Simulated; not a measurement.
# Calculated records

```
3-layer antimonene (AA') in a perpendicular field
1.0
     4.06596    0.00000    0.00000
    -2.03298    3.52122    0.00000
     0.00000    0.00000   31.00983
Sb
6
Direct
  0.66667 0.33333 0.29023
  0.33333 0.66667 0.34352
  0.33333 0.66667 0.47334
  0.66667 0.33333 0.52666
  0.66667 0.33333 0.65648
  0.33333 0.66667 0.70977
# method: plane-wave DFT, PBE-D3(BJ), built-in PAW (and 1 further level or step)
# program: unnamed code
# settings of one run: cutoff 420 eV, 12×12×1 k-mesh, smearing width 0.02585 eV, 3 layers, stack 3-layer antimonene (AA'), PAW set soft 2
# cost: 12 runs, 8.9 min in all on 4 threads of Arm Neoverse V1, shared host (the runs of this entry)
# notes: The program’s warnings: xc potential rough in thin density. Semilocal functionals give gaps that are too small, and excitons are not included. Spin-orbit coupling is left out, which matters for the bands of elements this heavy.
# gap without field: 0.697 eV
# ionisation energy, upper face: 4.62 eV
# electron affinity, upper face: 3.92 eV
# equivalent conductor thickness, atoms held: 14.1 Å
```

[Logs are printed without paths, hosts, clocks, repeated set-up lines and the standing remarks that a program may print on its own settings, such as how far it seeks lower states.]

[Hosts, paths, dates, database ids (printed as entryN), source tags and the programs' standing remarks are cut or masked in the printed files.]

[Maps of the electrostatic potential energy from the program leave out the sawtooth potential of an applied field or a dipole correction, so their vacuum need not be flat; planar profiles and work functions include it.]
